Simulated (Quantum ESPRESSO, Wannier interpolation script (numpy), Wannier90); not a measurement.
# 1T CrSe2 monolayer: intrinsic Hall effects, part 2 of 3

Aim: the intrinsic anomalous Hall and Nernst conductivities of 1T CrSe2 monolayer, and how far they are converged.

Quantum ESPRESSO and Wannier90; PBE, plane waves, spinors with spin–orbit coupling; Wannier interpolation.

So far. Step 3 (Relaxation): Over 9 geometries the lattice constant goes from 3.472 to 3.455 Å and the thickness between the outer atoms from 2.97 to 3.00 Å; the total force ends at 0.011 eV/Å. Step 4 (The state with spin–orbit coupling): The run ends ferromagnetic, in the typed pattern.

## 8. Wannier90

Level of this step: PBE plane-wave DFT on spinors with spin-orbit coupling, PseudoDojo norm-conserving fully relativistic potentials; Wannier functions (Wannier90).

Wannier90 first disentangles the subspace, then fixes the gauge.

File w.win:

```
num_wann = 28
num_bands = 94
exclude_bands = 1-28
dis_win_max = 21.46
dis_froz_max = 3.34
dis_num_iter = 200
dis_conv_tol = 1e-7
dis_mix_ratio = 0.8
num_iter = 200
conv_tol = 1e-6
conv_window = 4
num_print_cycles = 50
guiding_centres = true
spinors = true
spn_formatted = true
write_u_matrices = true
begin projections
f=0.000000,-0.000000,0.500000:s;d
f=0.333333,0.666667,0.593789:s;p
f=0.666667,0.333333,0.406211:s;p
end projections
begin unit_cell_cart
ang
 3.45522246 0.00000000 0.00000000
 -1.72761123 2.99231043 0.00000000
 0.00000000 0.00000000 15.99000000
end unit_cell_cart
begin atoms_frac
Cr 0.00000000 -0.00000000 0.50000000
Se 0.33333333 0.66666667 0.59378858
Se 0.66666667 0.33333333 0.40621142
end atoms_frac
mp_grid = 5 5 1
begin kpoints
 0.0000000000 0.0000000000 0.0000000000
 0.0000000000 0.2000000000 0.0000000000
 0.0000000000 0.4000000000 0.0000000000
 ... (the rest of the uniform mesh)
end kpoints
```

The run is started by

```
OMP_NUM_THREADS=1 mpirun -n 4 wannier90.x w > wannier90.out
```

Output:

```text
[excerpt: banners, tables of k-points and intermediate centres left out]
                                    SYSTEM
                                    ------
                              Lattice Vectors (Ang)
                    a_1     3.455222   0.000000   0.000000
                    a_2    -1.727611   2.992310   0.000000
                    a_3     0.000000   0.000000  15.990000
                   Unit Cell Volume:     165.32218  (Ang^3)
                        Reciprocal-Space Vectors (Ang^-1)
                    b_1     1.818460   1.049889  -0.000000
                    b_2     0.000000   2.099777   0.000000
                    b_3     0.000000  -0.000000   0.392945
 *----------------------------------------------------------------------------*
 |   Site       Fractional Coordinate          Cartesian Coordinate (Ang)     |
 +----------------------------------------------------------------------------+
 | cr   1   0.00000   0.00000   0.50000   |    0.00000   0.00000   7.99500    |
 | se   1   0.33333   0.66667   0.59379   |   -0.00000   1.99487   9.49468    |
 | se   2   0.66667   0.33333   0.40621   |    1.72761   0.99744   6.49532    |
 *----------------------------------------------------------------------------*
                                ------------
                                K-POINT GRID
                                ------------
             Grid size =  5 x  5 x  1      Total points =   25
 *---------------------------------- MAIN ------------------------------------*
 |  Number of Wannier Functions               :                28             |
 |  Number of Objective Wannier Functions     :                28             |
[... cut ...]
[... further iterations ...]
    100    -0.337E-03     0.0242597375       35.4191413107       2.46  <-- CONV
    150    -0.425E-03     0.0219351365       35.4000277232       2.84  <-- CONV
    200    -0.121E-03     0.0164268883       35.3894346089       3.23  <-- CONV
 Final State
  WF centre and spread    1  (  0.000000,  0.000000, -7.995000 )     2.41997704
  WF centre and spread    2  (  0.000000,  0.000000, -7.995000 )     2.56166021
  WF centre and spread    3  (  0.000000, -0.000000,  7.995000 )     0.74470106
  WF centre and spread    4  ( -0.000000, -0.000000, -7.995000 )     1.08985533
  WF centre and spread    5  ( -0.000000, -0.000000, -7.995000 )     0.77950406
  WF centre and spread    6  (  0.000000,  0.000000, -7.995000 )     0.93285623
  WF centre and spread    7  (  0.000000,  0.000000,  7.995000 )     0.77981386
  WF centre and spread    8  (  0.000000,  0.000000, -7.995000 )     0.93156440
  WF centre and spread    9  (  0.000000,  0.000000,  7.995000 )     0.75865491
  WF centre and spread   10  (  0.000000,  0.000000, -7.995000 )     0.99119615
  WF centre and spread   11  ( -0.000000,  0.000000,  7.995000 )     0.75797908
  WF centre and spread   12  ( -0.000000, -0.000000, -7.995000 )     0.99224062
  WF centre and spread   13  ( -0.035607,  2.039712, -5.979729 )     1.40430505
  WF centre and spread   14  ( -0.287731,  1.713537, -6.823291 )     1.32630735
  WF centre and spread   15  ( -0.268878,  2.378291, -6.746128 )     1.37437596
  WF centre and spread   16  ( -0.127322,  1.885467, -5.998702 )     1.34419451
  WF centre and spread   17  (  0.499301,  2.024246, -6.662162 )     1.36932385
  WF centre and spread   18  (  0.499931,  1.885426, -6.584938 )     1.31915844
  WF centre and spread   19  ( -0.193170,  1.535303, -6.667051 )     1.36983228
  WF centre and spread   20  ( -0.080550,  2.499095, -6.600388 )     1.31721843
  WF centre and spread   21  (  1.763220,  0.952597,  5.979729 )     1.40430506
  WF centre and spread   22  (  2.015341,  1.278774,  6.823292 )     1.32630741
  WF centre and spread   23  (  1.996480,  0.614013,  6.746130 )     1.37437597
  WF centre and spread   24  (  1.854934,  1.106843,  5.998702 )     1.34419446
  WF centre and spread   25  (  1.228309,  0.968076,  6.662160 )     1.36932375
  WF centre and spread   26  (  1.227680,  1.106884,  6.584937 )     1.31915847
  WF centre and spread   27  (  1.920791,  1.457003,  6.667051 )     1.36983227
  WF centre and spread   28  (  1.808162,  0.493216,  6.600388 )     1.31721844
  Sum of centres and spreads ( 13.820890, 23.938484,-31.980000 )    35.38943463
         Spreads (Ang^2)       Omega I      =    30.009760018
        ================       Omega D      =     0.032264154
                               Omega OD     =     5.347410437
    Final Spread (Ang^2)       Omega Total  =    35.389434609
 Writing checkpoint file w.chk... done
 *---------------------------------------------------------------------------*
 |                               PLOTTING                                    |
 *---------------------------------------------------------------------------*
 *===========================================================================*
 *===========================================================================*
 All done: wannier90 exiting
```

Read from the output:

```yaml
gauge_invariant_spread: 30.01 Å²
diagonal_spread: 0.03226 Å²
off_diagonal_spread: 5.347 Å²
total_spread: 35.39 Å²
```

## 9. Check of the interpolation

Before any sum the model is held against the path.

File w.win:

```
(the same file with)
geninterp = true
```

The run is started by

```
OMP_NUM_THREADS=1 postw90.x w > geninterp.out
```

Output:

```text
[excerpt: banners, tables of k-points and intermediate centres left out]
                                    SYSTEM
                                    ------
                              Lattice Vectors (Ang)
                    a_1     3.455222   0.000000   0.000000
                    a_2    -1.727611   2.992310   0.000000
                    a_3     0.000000   0.000000  15.990000
                   Unit Cell Volume:     165.32218  (Ang^3)
                        Reciprocal-Space Vectors (Ang^-1)
                    b_1     1.818460   1.049889  -0.000000
                    b_2     0.000000   2.099777   0.000000
                    b_3     0.000000  -0.000000   0.392945
 *----------------------------------------------------------------------------*
 |   Site       Fractional Coordinate          Cartesian Coordinate (Ang)     |
 +----------------------------------------------------------------------------+
 | cr   1   0.00000   0.00000   0.50000   |    0.00000   0.00000   7.99500    |
 | se   1   0.33333   0.66667   0.59379   |   -0.00000   1.99487   9.49468    |
 | se   2   0.66667   0.33333   0.40621   |    1.72761   0.99744   6.49532    |
 *----------------------------------------------------------------------------*
 *-------------------------------- POSTW90 -----------------------------------*
 |  Number of Wannier Functions               :                28             |
 |  Number of electrons per state             :                 1             |
 |  Scissor shift applied to conduction bands :             0.000             |
 |  Number of valence bands                   :       not defined             |
 |  Fermi energy (eV)                         :             0.000             |
 |  Output verbosity (1=low, 5=high)          :                 1             |
[... cut ...]
 *----------------------------------------------------------------------------*
 *----------------------------------------------------------------------------*
 *------------------------Generic Band Interpolation--------------------------*
 |  Compute Properties at given k-points      :                 T             |
 |  Calculate band gradients                  :                 F             |
 |  Write data into a single file             :                 T             |
 *----------------------------------------------------------------------------*
 *---------------------------------- K-MESH ----------------------------------*
 +----------------------------------------------------------------------------+
 |                    Distance to Nearest-Neighbour Shells                    |
 |                    ------------------------------------                    |
 |          Shell             Distance (Ang^-1)          Multiplicity         |
 |          -----             -----------------          ------------         |
 +----------------------------------------------------------------------------+
 | The b-vectors are chosen automatically                                     |
 | The following shells are used:                       1,  2                 |
 +----------------------------------------------------------------------------+
 |                        Shell   # Nearest-Neighbours                        |
 |                        -----   --------------------                        |
 |                          1               2                                 |
 |                          2               6                                 |
 +----------------------------------------------------------------------------+
 | Completeness relation is fully satisfied [Eq. (B1), PRB 56, 12847 (1997)]  |
 +----------------------------------------------------------------------------+
 |                  b_k Vectors (Ang^-1) and Weights (Ang^2)                  |
 |                  ----------------------------------------                  |
 |            No.         b_k(x)      b_k(y)      b_k(z)        w_b           |
 |            ---        --------------------------------     --------        |
 +----------------------------------------------------------------------------+
 |                           b_k Directions (Ang^-1)                          |
 |                           -----------------------                          |
 |            No.           x           y           z                         |
 |            ---        --------------------------------                     |
 +----------------------------------------------------------------------------+
 Reading restart information from file w.chk :
 written on   at 03:22:05 ... done
 *---------------------------------------------------------------------------*
 |                      Generic Band Interpolation routines                  |
 *---------------------------------------------------------------------------*
 |                                All done.                                  |
 *---------------------------------------------------------------------------*
 *===========================================================================*
 *===========================================================================*
 All done: postw90 exiting
```

Wannier model against the run's bands. The electronic bands at the labelled points (eV, zero at the Fermi level; # counts the bands kept):

| point | #11 | #12 | #13 | #14 | #15 | #16 | #17 | #18 |
| --- | --- | --- | --- | --- | --- | --- | --- | --- |
| Γ | -0.74 | 0.58 | 0.79 | 0.91 | 1.12 | 1.50 | 1.50 | 1.81 |
| halfway | -0.89 | -0.87 | -0.50 | 0.04 | 0.51 | 1.30 | 1.62 | 2.38 |
| M | -1.26 | -0.97 | -0.86 | -0.64 | -0.31 | 0.95 | 2.35 | 2.48 |
| halfway | -1.87 | -1.81 | -0.69 | -0.42 | -0.23 | 1.65 | 1.85 | 2.35 |
| K | -1.94 | -1.91 | -0.76 | -0.25 | -0.20 | 1.87 | 1.91 | 2.19 |
| halfway | -0.97 | -0.93 | -0.84 | 0.01 | 0.23 | 1.75 | 1.81 | 2.08 |
| Γ | -0.74 | 0.58 | 0.79 | 0.91 | 1.12 | 1.50 | 1.50 | 1.81 |

The same for DFT:

```
point    #11    #12    #13    #14    #15   #16   #17   #18
    Γ  -0.74   0.58   0.79   0.91   1.12  1.50  1.50  1.81
    M  -1.26  -0.98  -0.88  -0.64  -0.30  0.95  2.35  2.49
    K  -1.94  -1.91  -0.76  -0.25  -0.20  1.86  1.89  2.20
    Γ  -0.74   0.58   0.79   0.91   1.12  1.50  1.50  1.81
```

This step gave:

```yaml
miss_along_the_path_near_the_fermi_energy_r_m_s: 0.0082 eV
miss_along_the_path_near_the_fermi_energy_largest: 0.0518 eV
```

[end of part 2 of 3]

[Logs and program files are shortened in this print: banners, set-up blocks, solver, clock and traceback lines can be left out without a mark of their own.]

[Logs are printed without paths, hosts, clocks, repeated set-up lines and the standing remarks that a program may print on its own settings, such as how far it seeks lower states.]

[Hosts, paths, dates, database ids (printed as entryN), source tags and the programs' standing remarks are cut or masked in the printed files.]

[Where a cell is said to come from a database of computed structures, the database is the Materials Project.]

[Lattice constants of own cells that a recipe calls measured were typed without a cited source.]

[This study's Quantum ESPRESSO runs used version 7.5.]
